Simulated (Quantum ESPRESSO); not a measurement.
# GaP/InP(110) interfaces, stepped through the in-plane cubic lattice constant, part 2 of 11

What law, if any, do the results for GaP/InP(110) interfaces follow against the in-plane cubic lattice constant?

Quantum ESPRESSO 7.5; plane-wave DFT, LDA, GBRV ultrasoft pseudopotentials.

So far. Step 2 (Variable-cell relaxation, 5.371 Å):  The last row is no step: it is a fresh SCF in the final cell with a new plane-wave basis, +1 meV from the row before.

## (3) Self-consistent run, 5.371 Å

A bulk run at that cell gives the reference energy and levels.

The input, m0.first.bulk.in:

```
&control
  prefix = 'm0.first.bulk'
  outdir = './out'
  pseudo_dir = './pseudo'
  calculation = 'scf'
  tprnfor = .true.
/
&system
  ibrav = 0
  nat = 4
  ntyp = 2
  ecutwfc = 40
  ecutrho = 200
  occupations = 'smearing'
  smearing = 'fd'
  degauss = 0.002
  nbnd = 28
/
&electrons
  conv_thr = 1e-09
  mixing_beta = 0.4
  electron_maxstep = 120
/
ATOMIC_SPECIES
  Ga  69.7230  ga_lda_v1.4.uspp.F.UPF
  P   30.9738  p_lda_v1.5.uspp.F.UPF
CELL_PARAMETERS angstrom
  5.37100000000000 0.00000000000000 0.00000000000000
  0.00000000000000 3.79787052200000 0.00000000000000
  0.00000000000000 0.00000000000000 3.82939854600000
ATOMIC_POSITIONS crystal
  Ga  -0.000666634800 0.000000000000 0.000000000000
  P   0.250666619500 0.500000000000 0.000000000000
  Ga  0.499333394700 0.500000000000 0.500000000000
  P   0.750666620600 0.000000000000 0.500000000000
K_POINTS automatic
  6 8 8 0 0 0
```

Started as:

```sh
> OMP_NUM_THREADS=1 mpirun -n 4 pw.x -nk 4 -in m0.first.bulk.in > m0.first.bulk.out
```

Log:

```text
[banner, memory and clock lines left out]
Program PWSCF v.7.5 starts
[citation notice left out]

[...]
Message from routine setup:
[...]
bravais-lattice index     =            0
     lattice parameter (alat)  =      10.1497  a.u.
     unit-cell volume          =     527.1358 (a.u.)^3
     number of atoms/cell      =            4
     number of atomic types    =            2
     number of electrons       =        48.00
     number of Kohn-Sham states=           28
     kinetic-energy cutoff     =      40.0000  Ry
     charge density cutoff     =     200.0000  Ry
     scf convergence threshold =      1.0E-09
     mixing beta               =       0.4000
     number of iterations used =            8  plain     mixing
     Exchange-correlation=  SLA  PZ   NOGX NOGC
                           (   1   1   0   0   0   0   0)

[...]
PseudoPot. # 1 for Ga read from file:
     ./pseudo/ga_lda_v1.4.uspp.F.UPF
     Pseudo is Ultrasoft + core correction, Zval = 19.0
     Generated by new atomic code, or converted to UPF format
     Using radial grid of  871 points,  6 beta functions with:
                l(1) =   0
                l(2) =   0
                l(3) =   1
                l(4) =   1
                l(5) =   2
                l(6) =   2
     Q(r) pseudized with  8 coefficients,  rinner =    1.250   1.250   1.250
                                                       1.250   1.250

     PseudoPot. # 2 for P  read from file:
     ./pseudo/p_lda_v1.5.uspp.F.UPF
     Pseudo is Ultrasoft + core correction, Zval =  5.0
     Generated by new atomic code, or converted to UPF format
     Using radial grid of  903 points,  6 beta functions with:
                l(1) =   0
                l(2) =   0
                l(3) =   1
                l(4) =   1
                l(5) =   2
                l(6) =   2
     Q(r) pseudized with  8 coefficients,  rinner =    1.300   1.300   1.300
                                                       1.300   1.300

     atomic species   valence    mass     pseudopotential
     Ga               19.00    69.72300     Ga( 1.00)
     P                 5.00    30.97380     P ( 1.00)

      4 Sym. Ops. (no inversion) found

[...]
number of k points=   100  Fermi-Dirac smearing, width (Ry)=  0.0020

     Number of k-points >= 100: set verbosity='high' to print them.

     Dense  grid:    25161 G-vectors     FFT dimensions: (  45,  36,  36)

     Smooth grid:    18033 G-vectors     FFT dimensions: (  45,  30,  30)

     Check: negative core charge=   -0.000001

     Initial potential from superposition of free atoms

     starting charge      45.9997, renormalised to      48.0000
     Starting wfcs are   32 randomized atomic wfcs

     per-process dynamical memory:    49.0 Mb

     Self-consistent Calculation

     iteration #  1     ecut=    40.00 Ry     beta= 0.40
     Davidson diagonalization with overlap
     ethr =  1.00E-02,  avg # of iterations =  3.3

     total energy              =    -855.42271940 Ry
     estimated scf accuracy    <      14.20479534 Ry

     iteration #  2     ecut=    40.00 Ry     beta= 0.40
[...]
total energy              =    -861.05862074 Ry
     estimated scf accuracy    <       1.88757014 Ry

     iteration #  3     ecut=    40.00 Ry     beta= 0.40
[...]
total energy              =    -861.12111727 Ry
     estimated scf accuracy    <       0.20443907 Ry

     iteration #  4     ecut=    40.00 Ry     beta= 0.40
[...]
total energy              =    -861.18382351 Ry
     estimated scf accuracy    <       0.00999830 Ry

     iteration #  5     ecut=    40.00 Ry     beta= 0.40
[...]
total energy              =    -861.18645605 Ry
     estimated scf accuracy    <       0.00038812 Ry

     iteration #  6     ecut=    40.00 Ry     beta= 0.40
[...]
c_bands:  2 eigenvalues not converged
     c_bands:  1 eigenvalues not converged
     c_bands:  1 eigenvalues not converged
[...]
total energy              =    -861.18664323 Ry
     estimated scf accuracy    <       0.00032171 Ry

     iteration #  7     ecut=    40.00 Ry     beta= 0.40
[...]
total energy              =    -861.18672700 Ry
     estimated scf accuracy    <       0.00000171 Ry

     iteration #  8     ecut=    40.00 Ry     beta= 0.40
[...]
total energy              =    -861.18672725 Ry
     estimated scf accuracy    <       0.00000299 Ry

     iteration #  9     ecut=    40.00 Ry     beta= 0.40
[...]
total energy              =    -861.18672795 Ry
     estimated scf accuracy    <       0.00000001 Ry

     iteration # 10     ecut=    40.00 Ry     beta= 0.40
[...]
total energy              =    -861.18672797 Ry
     estimated scf accuracy    <          4.0E-09 Ry

     iteration # 11     ecut=    40.00 Ry     beta= 0.40
[...]
End of self-consistent calculation

     Number of k-points >= 100: set verbosity='high' to print the bands.

     the Fermi energy is     8.5474 ev

!    total energy              =    -861.18672798 Ry
     estimated scf accuracy    <          2.3E-10 Ry
     smearing contrib. (-TS)   =      -0.00000000 Ry
     internal energy E=F+TS    =    -861.18672798 Ry

     The total energy is F=E-TS. E is the sum of the following terms:
     one-electron contribution =    -785.70710503 Ry
     hartree contribution      =     409.69016591 Ry
     xc contribution           =    -107.45760362 Ry
     ewald contribution        =    -377.71218523 Ry

     convergence has been achieved in  11 iterations

     Forces acting on atoms (cartesian axes, Ry/au):

     atom    1 type  1   force =     0.00027698    0.00000000    0.00000000
     atom    2 type  2   force =    -0.00028117    0.00000000    0.00000000
     atom    3 type  1   force =     0.00027987    0.00000000    0.00000000
     atom    4 type  2   force =    -0.00027568    0.00000000    0.00000000

     Total force =     0.000557     Total SCF correction =     0.000006

[...]
```

The job ended after 38 s (4 MPI ranks of Arm Neoverse V1, shared host; peak memory 0.4 GiB; 2.5 min of CPU time).

Numbers from this step:

```
free energy                          : -11717.0423 eV
Fermi energy                         : 8.547 eV
valence top, on the run's zero       : 7.991 eV
conduction bottom, on the run's zero : 9.311 eV
gap by band count                    : 1.320 eV
```

## (4) Electrostatic potential, 5.371 Å

plot_num = 11 writes the bare and Hartree potential, from which vacuum levels or, in a crystal, the mean potential are read.

The input, m0.first.bulk.pot.in:

```
&inputpp
  prefix = 'm0.first.bulk'
  outdir = './out'
  filplot = 'm0.first.bulk.pot.dat'
  plot_num = 11
/
```

Started as:

```sh
> OMP_NUM_THREADS=1 mpirun -n 4 pp.x -in m0.first.bulk.pot.in > m0.first.bulk.pot.out
```

Log:

```text
[banner, memory and clock lines left out]
Program POST-PROC v.7.5 starts

          URL

     ./out/m0.first.bulk.save/

     IMPORTANT: XC functional enforced from input :
     Exchange-correlation= PZ
                           (   1   1   0   0   0   0   0)
     Any further DFT definition will be discarded
     Please, verify this is what you really want

     Check: negative core charge=   -0.000001

     Calling punch_plot, plot_num =  11
     Writing data to file  m0.first.bulk.pot.dat
     Message from routine chdens:
     namelist plot not found or invalid, exiting
```

Run time: 0.86 s. Hardware: 4 MPI ranks; peak memory 0.09 GiB.

Electrostatic potential energy of an electron; zero at the highest filled level of the SCF mesh. The potential energy, planar mean by z:

```tsv
z (Å)	potential energy, planar mean (eV)
0.00	-10.1
0.11	-9.77
0.21	-8.85
0.43	-5.68
0.53	-3.84
0.64	-2.19
0.74	-0.964
0.85	-0.243
1.06	-0.243
1.17	-0.964
1.28	-2.19
1.38	-3.84
1.49	-5.68
1.70	-8.85
1.81	-9.77
1.91	-10.1
2.02	-9.77
2.23	-7.43
2.34	-5.68
2.45	-3.84
2.55	-2.19
2.66	-0.964
2.87	-0.0122
2.98	-0.243
3.08	-0.964
3.19	-2.19
3.30	-3.84
3.51	-7.43
3.62	-8.85
3.72	-9.77
```

[end of part 2 of 11]

[Logs are printed without paths, hosts, clocks, repeated set-up lines and the standing remarks that a program may print on its own settings, such as how far it seeks lower states.]

[Hosts, paths, dates, database ids (printed as entryN), source tags and the programs' standing remarks are cut or masked in the printed files.]

[Maps of the electrostatic potential energy from the unnamed code leave out the sawtooth potential of an applied field or a dipole correction, so their vacuum need not be flat; planar profiles and work functions include it.]
